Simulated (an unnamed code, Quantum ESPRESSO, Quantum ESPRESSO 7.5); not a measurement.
# Work function of Ta(100), 5 layers, one monolayer of P on bridge sites

Aim: the work function of each face of Ta(100), 5 layers, one monolayer of P on bridge sites, and how it moves with functional, pseudopotentials and boundary condition.

Method: plane-wave DFT, PBE, GBRV ultrasoft pseudopotentials (geometry and cross-check by the unnamed code with PAW datasets; geometry under PBE), in Quantum ESPRESSO 7.5.

### 1. Starting point

The cell holds 6 atoms: 5 Ta and 1 P. Its edges and angles: a = 3.310 Å, b = 3.310 Å, c = 25.620 Å, α = 90.0°, β = 90.0°, γ = 90.0°. It derives from Ta. Vacuum lies along c.

### 2. Geometry from the unnamed code

A relaxation in the unnamed code fixes the structure of this slab for the runs on it.

The input, input.yaml:

```yaml
crystal:
  lattice:
    - [3.31, 0.0, 0.0]
    - [0.0, 3.31, 0.0]
    - [0.0, 0.0, 25.62]
  atoms:
    - { symbol: Ta, position: [0.0, 0.0, 0.3239656518] }
    - { symbol: Ta, position: [0.5, 0.5, 0.3885636222] }
    - { symbol: Ta, position: [0.0, 0.0, 0.4531615925] }
    - { symbol: Ta, position: [0.5, 0.5, 0.5177595628] }
    - { symbol: Ta, position: [0.0, 0.0, 0.5823575332] }
    - { symbol: P, position: [0.5, 0.0, 0.6690567044] }
kpoints:
  mp_grid: { grid: [8, 8, 1] }
hamiltonian:
  xc: pbe
scf:
  occupations: { method: fermi_dirac, width: 0.1 }
  convergence: { dr2_threshold: 1.0e-08 }
efield:
  axis: 3
  dipole_correction: true
  ramp_position: 0.97
  ramp_width: 0.04
relax:
  f_tol: 0.01
  constraints: [{ sites: [0, 1, 2] }]
output:
  write_potential: true
  write_density: true
  volumetric_format: npy
```

Started as:

```bash
$ dft run input.yaml --threads 4 --pin off --max-ram 8192MiB --backend cpu --events-out ev --progress --plain --runs-dir out
```

Numbers of over 12 decimals in the logs are rounded to 6 here.

The log of the run:

```text
Engine: dft, aarch64-unknown-linux-gnu
Pseudopotentials: kind: paw
Pseudopotential: Ta, paw, valence charge 13, recommended cutoff 420 eV (normal), Ta.paw
Pseudopotential: P, paw, valence charge 5, recommended cutoff 420 eV (normal), P.paw
Functional definition: PBE
  parameter kappa = 0.804
  parameter beta = 0.066725
  exchange = pbe_x(kappa = kappa, mu = beta*pi^2/3)
  correlation = pbe_c(beta = beta)
Crystal: 6 atoms, lattice volume = 280.695 Å³
Basis set: ecut = 420 eV, 5549 PW (Γ), exchange–correlation on 48×48×360 points (8 copies of the dense FFT grid, shifted against one another)
Bands: 42, of which v1, the nominal top of the filled ones, is band 35 counted from 1 (34 counted from 0)
Symmetry: 4 space group operations
Space group: Pmm2 (ITA 25), of the structure as read, at distance tolerance 6.5e-5 Å
k-points: 25 of 64
Non-local potential: Ta, projectors of the file, l = 0: 3, l = 1: 2, l = 2: 2, l = 3: 1
Non-local potential: P, projectors of the file, l = 0: 2, l = 1: 2, l = 2: 2
PAW form: soft (Blöchl's): semilocal exchange-correlation on the pseudo side does not see the compensation charge
PAW one-centre angular grid: Ta, 590 points (default); XC on 64 Gauss nodes
PAW one-centre angular grid: P, 110 points (default); XC on 64 Gauss nodes
Initial density: superposition of atomic densities (neutral atoms: chi_scale 0, normalization atom), corrected by the library's trained network
Initial wavefunctions: pseudopotential atomic-orbital guess
Functional: x = pbe(κ = 0.804, μ = 0.219515), c = pbe(β = 0.066725)
SCF iter   1: F=—  HF=-50413.601243 eV  |F-HF|=—  |Δ(HF+E_count)|=         —  Δρ=7.71e-3  dr2=3.22e0  ethr=1.77e-3  p=-0.129 e·Å  D=-8.31e-2 V/Å  ΔV_dip=2.13 eV  dr2_dipole=1.05e-1  V_vac-E_F(+/−)=6.29/4.16 eV  ⟨swp⟩=9.4  Hψ=5313  notcnv=0
efield: sawtooth ramp at fractional position 0.9700 (set: `efield.ramp_position`, or a place that a band, a saddle search or an elastic batch's reference lends), width 0.0400; the density the first Hamiltonian is built on has a dipole p = -0.129 e·Å; the dipole correction subtracts the counter field D = -8.31e-2 V/Å, which shifts the + side's vacuum level by +2.13 eV against the − side's; the planar-averaged density in the ramp window peaks in size at 3.0e-5 e/Å³
preconditioner: auto → LDOS  [metal: Δε(μ)=0.024 eV  Ē_g=3.801 eV  σ=0.100 eV  W_gap=0.06  n_scr=52 (ndim 8)  ℏωp=12.1 eV  f_vac=0.513  D(μ)=7.15/eV (n_scr^D=52)  β→1.0]
SCF iter   2: F=—  HF=-50413.501740 eV  |F-HF|=—  |Δ(HF+E_count)|=   9.95e-2  Δρ=3.02e-3  dr2=1.50e-1  ethr=1.77e-3  p=-0.121 e·Å  D=-7.82e-2 V/Å  ΔV_dip=2.00 eV  dr2_dipole=3.85e-2  V_vac-E_F(+/−)=5.88/3.88 eV  ⟨swp⟩=3.1  Hψ=1442  notcnv=0
SCF iter   3: F=—  HF=-50413.498004 eV  |F-HF|=—  |Δ(HF+E_count)|=   3.74e-3  Δρ=8.61e-4  dr2=2.13e-2  ethr=2.14e-4  p=-0.116 e·Å  D=-7.50e-2 V/Å  ΔV_dip=1.92 eV  dr2_dipole=1.17e-3  V_vac-E_F(+/−)=5.89/3.97 eV  ⟨swp⟩=2.0  Hψ=1293  notcnv=0
SCF iter   4: F=—  HF=-50413.497561 eV  |F-HF|=—  |Δ(HF+E_count)|=   4.43e-4  Δρ=2.10e-4  dr2=6.70e-4  ethr=3.04e-5  p=-0.116 e·Å  D=-7.46e-2 V/Å  ΔV_dip=1.91 eV  dr2_dipole=3.95e-5  V_vac-E_F(+/−)=5.87/3.96 eV  ⟨swp⟩=1.9  Hψ=1284  notcnv=0
SCF iter   5: F=—  HF=-50413.497553 eV  |F-HF|=—  |Δ(HF+E_count)|=   8.11e-6  Δρ=7.24e-5  dr2=3.34e-5  ethr=9.57e-7  p=-0.115 e·Å  D=-7.41e-2 V/Å  ΔV_dip=1.90 eV  dr2_dipole=8.45e-7  V_vac-E_F(+/−)=5.87/3.97 eV  ⟨swp⟩=2.3  Hψ=1565  notcnv=0
SCF iter   6: F=—  HF=-50413.497566 eV  |F-HF|=—  |Δ(HF+E_count)|=   1.32e-5  Δρ=2.05e-5  dr2=4.31e-6  ethr=4.77e-8  p=-0.115 e·Å  D=-7.39e-2 V/Å  ΔV_dip=1.89 eV  dr2_dipole=6.04e-7  V_vac-E_F(+/−)=5.86/3.97 eV  ⟨swp⟩=2.7  Hψ=1899  notcnv=0
SCF iter   7: F=—  HF=-50413.497635 eV  |F-HF|=—  |Δ(HF+E_count)|=   6.87e-5  Δρ=6.02e-6  dr2=3.42e-7  ethr=6.16e-9  p=-0.115 e·Å  D=-7.38e-2 V/Å  ΔV_dip=1.89 eV  dr2_dipole=9.05e-9  V_vac-E_F(+/−)=5.87/3.97 eV  ⟨swp⟩=2.2  Hψ=1588  notcnv=0
SCF iter   8: F=—  HF=-50413.497635 eV  |F-HF|=—  |Δ(HF+E_count)|=   1.09e-7  Δρ=1.87e-6  dr2=3.26e-8  ethr=4.88e-10  p=-0.114 e·Å  D=-7.38e-2 V/Å  ΔV_dip=1.89 eV  dr2_dipole=3.05e-9  V_vac-E_F(+/−)=5.87/3.98 eV  ⟨swp⟩=2.7  Hψ=1803  notcnv=0
SCF iter   9: F=-50413.497635 eV  HF=-50413.497635 eV  |F-HF|=3.54e-9  |Δ(HF+E_count)|=   2.77e-8  Δρ=6.30e-7  dr2=2.28e-9  ethr=1.43e-11  p=-0.114 e·Å  D=-7.38e-2 V/Å  ΔV_dip=1.89 eV  dr2_dipole=5.61e-13  V_vac-E_F(+/−)=5.87/3.98 eV  ⟨swp⟩=11.6  Hψ=8129  notcnv=0
SCF 1 converged in 9 iterations: F = -50413.497635 eV  dr2 = 2.28e-9
  greatest PAW one-centre occupation: 1.000 electrons in one spin orbital (limit 2), on the Ta atom at site 3 (counted from 0), in its partial waves of l = 0
relax step   1: F+E_penalty+E_count = -50413.49763500 eV  Δ(F+E_penalty+E_count) = +0.000e0 eV  max|allowed force component| = 1.719e0 eV/Å  Δτ_max = 0.0000 Å  (9 SCF iters, accepted)
Initial density: handed on by an earlier stage of this run
Initial wavefunctions: those handed on with the density
SCF iter   1: F=—  HF=-50414.118468 eV  |F-HF|=—  |Δ(HF+E_count)|=         —  Δρ=1.12e-2  dr2=3.82e0  ethr=3.10e-3  p=-0.114 e·Å  D=-7.38e-2 V/Å  ΔV_dip=1.89 eV  dr2_dipole=7.53e-1  V_vac-E_F(+/−)=5.88/3.99 eV  ⟨swp⟩=5.9  Hψ=2672  notcnv=0
efield: sawtooth ramp at fractional position 0.9700 (set: `efield.ramp_position`, or a place that a band, a saddle search or an elastic batch's reference lends), width 0.0400; the density the first Hamiltonian is built on has a dipole p = -0.114 e·Å; the dipole correction subtracts the counter field D = -7.38e-2 V/Å, which shifts the + side's vacuum level by +1.89 eV against the − side's; the planar-averaged density in the ramp window peaks in size at 2.0e-6 e/Å³
preconditioner: auto → LDOS  [metal: Δε(μ)=0.068 eV  Ē_g=3.839 eV  σ=0.100 eV  W_gap=0.17  n_scr=52 (ndim 8)  ℏωp=12.1 eV  f_vac=0.518  D(μ)=6.76/eV (n_scr^D=44)  β→1.0]
SCF iter   2: F=—  HF=-50413.962754 eV  |F-HF|=—  |Δ(HF+E_count)|=   1.56e-1  Δρ=4.60e-3  dr2=1.91e-1  ethr=3.10e-3  p=-0.102 e·Å  D=-6.58e-2 V/Å  ΔV_dip=1.69 eV  dr2_dipole=2.25e-2  V_vac-E_F(+/−)=5.65/3.97 eV  ⟨swp⟩=2.8  Hψ=1681  notcnv=0
SCF iter   3: F=—  HF=-50413.951136 eV  |F-HF|=—  |Δ(HF+E_count)|=   1.16e-2  Δρ=2.03e-3  dr2=7.63e-2  ethr=2.73e-4  p=-0.104 e·Å  D=-6.73e-2 V/Å  ΔV_dip=1.72 eV  dr2_dipole=1.31e-2  V_vac-E_F(+/−)=5.70/3.98 eV  ⟨swp⟩=2.6  Hψ=1937  notcnv=0
SCF iter   4: F=—  HF=-50413.945114 eV  |F-HF|=—  |Δ(HF+E_count)|=   6.02e-3  Δρ=6.04e-4  dr2=9.03e-3  ethr=1.09e-4  p=-0.101 e·Å  D=-6.51e-2 V/Å  ΔV_dip=1.67 eV  dr2_dipole=1.81e-3  V_vac-E_F(+/−)=5.64/3.97 eV  ⟨swp⟩=2.0  Hψ=1373  notcnv=0
[...]
SCF iter   5: F=—  HF=-50414.018368 eV  |F-HF|=—  |Δ(HF+E_count)|=   5.37e-5  Δρ=8.43e-5  dr2=9.44e-5  ethr=1.20e-6  p=-0.074 e·Å  D=-4.75e-2 V/Å  ΔV_dip=1.22 eV  dr2_dipole=1.66e-5  V_vac-E_F(+/−)=5.18/3.97 eV  ⟨swp⟩=2.0  Hψ=1457  notcnv=0
SCF iter   6: F=—  HF=-50414.018366 eV  |F-HF|=—  |Δ(HF+E_count)|=   1.46e-6  Δρ=1.92e-5  dr2=4.26e-6  ethr=1.35e-7  p=-0.073 e·Å  D=-4.73e-2 V/Å  ΔV_dip=1.21 eV  dr2_dipole=1.02e-6  V_vac-E_F(+/−)=5.18/3.97 eV  ⟨swp⟩=2.0  Hψ=1419  notcnv=0
SCF iter   7: F=—  HF=-50414.018440 eV  |F-HF|=—  |Δ(HF+E_count)|=   7.35e-5  Δρ=5.58e-6  dr2=2.96e-7  ethr=6.09e-9  p=-0.073 e·Å  D=-4.73e-2 V/Å  ΔV_dip=1.21 eV  dr2_dipole=1.06e-8  V_vac-E_F(+/−)=5.18/3.97 eV  ⟨swp⟩=2.4  Hψ=1727  notcnv=0
SCF iter   8: F=—  HF=-50414.018440 eV  |F-HF|=—  |Δ(HF+E_count)|=   1.07e-8  Δρ=1.86e-6  dr2=3.07e-8  ethr=4.22e-10  p=-0.073 e·Å  D=-4.73e-2 V/Å  ΔV_dip=1.21 eV  dr2_dipole=7.25e-9  V_vac-E_F(+/−)=5.18/3.97 eV  ⟨swp⟩=2.3  Hψ=1611  notcnv=0
SCF iter   9: F=-50414.018440 eV  HF=-50414.018440 eV  |F-HF|=1.82e-9  |Δ(HF+E_count)|=   1.91e-8  Δρ=4.86e-7  dr2=1.51e-9  ethr=1.43e-11  p=-0.073 e·Å  D=-4.73e-2 V/Å  ΔV_dip=1.21 eV  dr2_dipole=3.06e-13  V_vac-E_F(+/−)=5.18/3.97 eV  ⟨swp⟩=11.1  Hψ=7966  notcnv=0
SCF 3 converged in 9 iterations: F = -50414.018440 eV  dr2 = 1.51e-9
  greatest PAW one-centre occupation: 0.999 electrons in one spin orbital (limit 2), on the Ta atom at site 4 (counted from 0), in its partial waves of l = 0
relax step   3: F+E_penalty+E_count = -50414.01843984 eV  Δ(F+E_penalty+E_count) = -7.360e-2 eV  max|allowed force component| = 1.055e0 eV/Å  Δτ_max = 0.1946 Å  (9 SCF iters, accepted)
[...]
relax step   4: F+E_penalty+E_count = -50414.06166471 eV  Δ(F+E_penalty+E_count) = -4.322e-2 eV  max|allowed force component| = 1.867e-1 eV/Å  Δτ_max = 0.1737 Å  (9 SCF iters, accepted)
[...]
relax step   5: F+E_penalty+E_count = -50414.06573791 eV  Δ(F+E_penalty+E_count) = -4.073e-3 eV  max|allowed force component| = 3.850e-2 eV/Å  Δτ_max = 0.0411 Å  (8 SCF iters, accepted)
SCF iter   1: F=—  HF=-50414.065813 eV  |F-HF|=—  |Δ(HF+E_count)|=         —  Δρ=2.36e-4  dr2=1.12e-3  ethr=8.32e-6  p=-0.078 e·Å  D=-5.01e-2 V/Å  ΔV_dip=1.28 eV  dr2_dipole=8.23e-5  V_vac-E_F(+/−)=5.25/3.97 eV  ⟨swp⟩=1.9  Hψ=1584  notcnv=0
efield: sawtooth ramp at fractional position 0.9700 (set: `efield.ramp_position`, or a place that a band, a saddle search or an elastic batch's reference lends), width 0.0400; the density the first Hamiltonian is built on has a dipole p = -0.078 e·Å; the dipole correction subtracts the counter field D = -5.01e-2 V/Å, which shifts the + side's vacuum level by +1.28 eV against the − side's; the planar-averaged density in the ramp window peaks in size at 2.2e-6 e/Å³
preconditioner: auto → LDOS  [metal: Δε(μ)=0.008 eV  Ē_g=3.939 eV  σ=0.100 eV  W_gap=0.02  n_scr=52 (ndim 8)  ℏωp=12.1 eV  f_vac=0.530  D(μ)=6.61/eV (n_scr^D=44)  β→1.0]
SCF iter   2: F=—  HF=-50414.065745 eV  |F-HF|=—  |Δ(HF+E_count)|=   6.76e-5  Δρ=7.18e-5  dr2=5.13e-5  ethr=1.60e-6  p=-0.078 e·Å  D=-5.01e-2 V/Å  ΔV_dip=1.28 eV  dr2_dipole=2.19e-6  V_vac-E_F(+/−)=5.25/3.97 eV  ⟨swp⟩=1.5  Hψ=1270  notcnv=0
SCF iter   3: F=—  HF=-50414.065754 eV  |F-HF|=—  |Δ(HF+E_count)|=   8.61e-6  Δρ=3.41e-5  dr2=1.59e-5  ethr=7.33e-8  p=-0.078 e·Å  D=-5.02e-2 V/Å  ΔV_dip=1.29 eV  dr2_dipole=1.63e-6  V_vac-E_F(+/−)=5.25/3.97 eV  ⟨swp⟩=2.4  Hψ=1811  notcnv=0
SCF iter   4: F=—  HF=-50414.065755 eV  |F-HF|=—  |Δ(HF+E_count)|=   8.64e-7  Δρ=1.23e-5  dr2=3.18e-6  ethr=2.28e-8  p=-0.078 e·Å  D=-5.02e-2 V/Å  ΔV_dip=1.29 eV  dr2_dipole=1.58e-7  V_vac-E_F(+/−)=5.25/3.97 eV  ⟨swp⟩=2.3  Hψ=1523  notcnv=0
SCF iter   5: F=—  HF=-50414.065820 eV  |F-HF|=—  |Δ(HF+E_count)|=   6.59e-5  Δρ=3.05e-6  dr2=1.65e-7  ethr=4.55e-9  p=-0.078 e·Å  D=-5.02e-2 V/Å  ΔV_dip=1.29 eV  dr2_dipole=2.16e-8  V_vac-E_F(+/−)=5.25/3.97 eV  ⟨swp⟩=1.8  Hψ=1111  notcnv=0
SCF iter   6: F=-50414.065821 eV  HF=-50414.065821 eV  |F-HF|=3.79e-9  |Δ(HF+E_count)|=   1.73e-8  Δρ=6.17e-7  dr2=1.82e-9  ethr=1.43e-11  p=-0.078 e·Å  D=-5.02e-2 V/Å  ΔV_dip=1.29 eV  dr2_dipole=3.33e-10  V_vac-E_F(+/−)=5.25/3.97 eV  ⟨swp⟩=10.0  Hψ=8795  notcnv=0
SCF 6 converged in 6 iterations: F = -50414.065821 eV  dr2 = 1.82e-9
relax step   6: F+E_penalty+E_count = -50414.06582051 eV  Δ(F+E_penalty+E_count) = -8.260e-5 eV  max|allowed force component| = 2.970e-3 eV/Å  Δτ_max = 0.0030 Å  (6 SCF iters, accepted)
NSCF: frozen V_eff on 25 k-points
the band table was solved once a step of the walk had ended and its energy, with any forces and stress, was formed, with the checks that follow a solve (5218 applications of the Hamiltonian). They found nothing against the state; the energy, forces and stress were not computed again (output.eigenvalues in the input reference)
WARN: The input density's exchange-correlation potential varies sharply where the density is thin. Do not read a vacuum level from v_tot or v_xc, or from such a field of the output density. On a cell that repeats whose density bears no net charge and no dipole along the vacuum's axis use v_es (v_loc + v_h of the components); under efield.dipole_correction with no amplitude use v_es + v_field, which holds any external [...]
SCF converged after 6 iterations
Free energy (F): -50414.065821 eV
Harris-Foulkes:  -50414.065821 eV  (|F-HF|=3.79e-9)
Internal energy: -50413.848458 eV  (E = F + TS)
E sigma→0 (E₀):  -50413.957139 eV
Entropy (-TS):   -0.217362 eV (-36.227 meV/atom)
Fermi energy:    3.802531 eV
Dipole field:    D = -0.050183 V/Å  (p = -0.077845 e·Å, saw-weighted, corrected)
Work function:   Φ+ = 5.2529 eV   Φ− = 3.9672 eV
Levels:          The Fermi level and band energies are counted from a zero that moves with the ramp; work functions are not
--- Per-component energies (eV) ---
  E_band       = -1508.336480
  E_kinetic    = 1889.744731
  E_local      = -74342.926452  (includes V_loc(G=0)·N_el)
  E_nonlocal   = 107.622173
  E_hartree    = 36241.598918
  E_xc         = -1147.823614
  E_vxc        = -1072.951613  (∫ρ·V_xc dr)
  E_paw        = -42551.593812  (= ΣΔE_a)
  E_vpaw       = -571.017309  (= ΣTr[D̂ρ^β])
  E_aug_tail   = 0.000710  (compensation charges beyond the density's cutoff)
  E_efield     = 0.001953  (sawtooth field / dipole correction)
  E_vefield    = -1.999115  (∫n·V_field dr)
  E_ewald      = 29389.526934
  E_smearing   = -0.217362  (= −TS)
  E_closure    = 0.000000  (closes the sum)
  Σ components = -50414.065821   (vs F -50414.065821, Δ=0.00e0)
--- Forces (eV/Å), atoms counted from 1 ---
  atom   1  Ta     0.00000000     0.00000000     1.27117851
  atom   2  Ta     0.00000000     0.00000000    -1.33474838
  atom   3  Ta     0.00000000     0.00000000     0.06365769
  atom   4  Ta     0.00000000     0.00000000    -0.00235073
  atom   5  Ta     0.00000000     0.00000000     0.00296952
  atom   6  P      0.00000000     0.00000000    -0.00071640
  max |Σ_I F_I| component: 9.79e-6 eV/Å
--- Band table (eV; the first three rows and the last of 25) ---
  k-point 0: bands = [... 31 lower, 3.8090, 3.9511, 4.2797, 4.2822, 4.5873, 4.5980, 4.6605, 4.8108, ... 3 higher]
  k-point 1: bands = [... 31 lower, 3.5842, 3.8385, 3.9254, 4.0407, 4.0993, 4.5631, 4.7020, 5.0872, ... 3 higher]
  k-point 2: bands = [... 31 lower, 3.1940, 3.4286, 3.5565, 3.9404, 4.0744, 4.1812, 4.7868, 4.9469, ... 3 higher]
  k-point 24: bands = [... 31 lower, 2.5040, 2.6229, 3.1605, 3.7735, 3.8691, 4.2875, 5.3827, 5.9887, ... 3 higher]
--- Relaxed structure (6 steps of the walk, 6 accepted, 0 SCFs on fresh bases) ---
  F+E_penalty+E_count = -50414.06582051 eV   max|allowed force component| = 2.970e-3 eV/Å
  atoms:
    - { symbol: Ta, position: [0.0, 0.0, 0.323966] }
    - { symbol: Ta, position: [0.5, 0.5, 0.3885636222] }
    - { symbol: Ta, position: [0.0, 0.0, 0.453162] }
    - { symbol: Ta, position: [0.5, 0.5, 0.518950] }
    - { symbol: Ta, position: [0.0, 0.0, 0.583437] }
    - { symbol: P, position: [0.5, 0.0, 0.651411] }
```

Run time: 34 s. Hardware: 4 threads of Arm Neoverse V2, shared host; peak memory 0.67 GiB; 2.1 min of CPU time.

Relaxation path:

| step | energy less that of the first step (eV) | largest force component (eV/Å) |
| --- | --- | --- |
| 1 | 0.0000 | 1.7187 |
| 2 | -0.4472 | 1.1300 |
| 3 | -0.5208 | 1.0547 |
| 4 | -0.5640 | 0.1867 |
| 5 | -0.5681 | 0.0385 |
| 6 | -0.5682 | 0.0030 |

Forces are held to the 4 operations that the run works with; a distortion that breaks them can't arise in this run.

The atoms that moved most (Å):

| atom | dx | dy | dz | length |
| --- | --- | --- | --- | --- |
| P6 | 0.000 | 0.000 | -0.452 | 0.452 |
| Ta4 | 0.000 | 0.000 | 0.031 | 0.031 |
| Ta5 | 0.000 | 0.000 | 0.028 | 0.028 |

Final coordinates:

```xyz
6
Lattice="3.3100 0.0000 0.0000 0.0000 3.3100 0.0000 0.0000 0.0000 25.6200" Properties=species:S:1:pos:R:3
Ta    0.0000    0.0000    8.3000
Ta    1.6550    1.6550    9.9550
Ta    0.0000    0.0000   11.6100
Ta    1.6550    1.6550   13.2955
Ta    0.0000    0.0000   14.9476
P     1.6550    0.0000   16.6891
```

The relaxation lowers the energy by 95 meV an atom. Held were the atoms numbered 1, 2 and 3; the forces quoted are those on the free ones.

Read from the output:

```
free energy                     : -50414.0658 eV
energy at zero smearing         : -50413.9571 eV
smearing term TS                : 0.2174 eV
Fermi energy                    : 3.803 eV
symmetry operations             : 4
work function of the upper face : 5.253 eV
work function of the lower face : 3.967 eV
dipole along the normal         : -0.07784 e·Å
```

(Part 1 of 6 ends here.)

[Logs are printed without paths, hosts, clocks, repeated set-up lines and the standing remarks that a program may print on its own settings, such as how far it seeks lower states.]

[Hosts, paths, dates, database ids (printed as entryN), source tags and the programs' standing remarks are cut or masked in the printed files.]

[Maps of the electrostatic potential energy from the unnamed code leave out the sawtooth potential of an applied field or a dipole correction, so their vacuum need not be flat; planar profiles and work functions include it.]
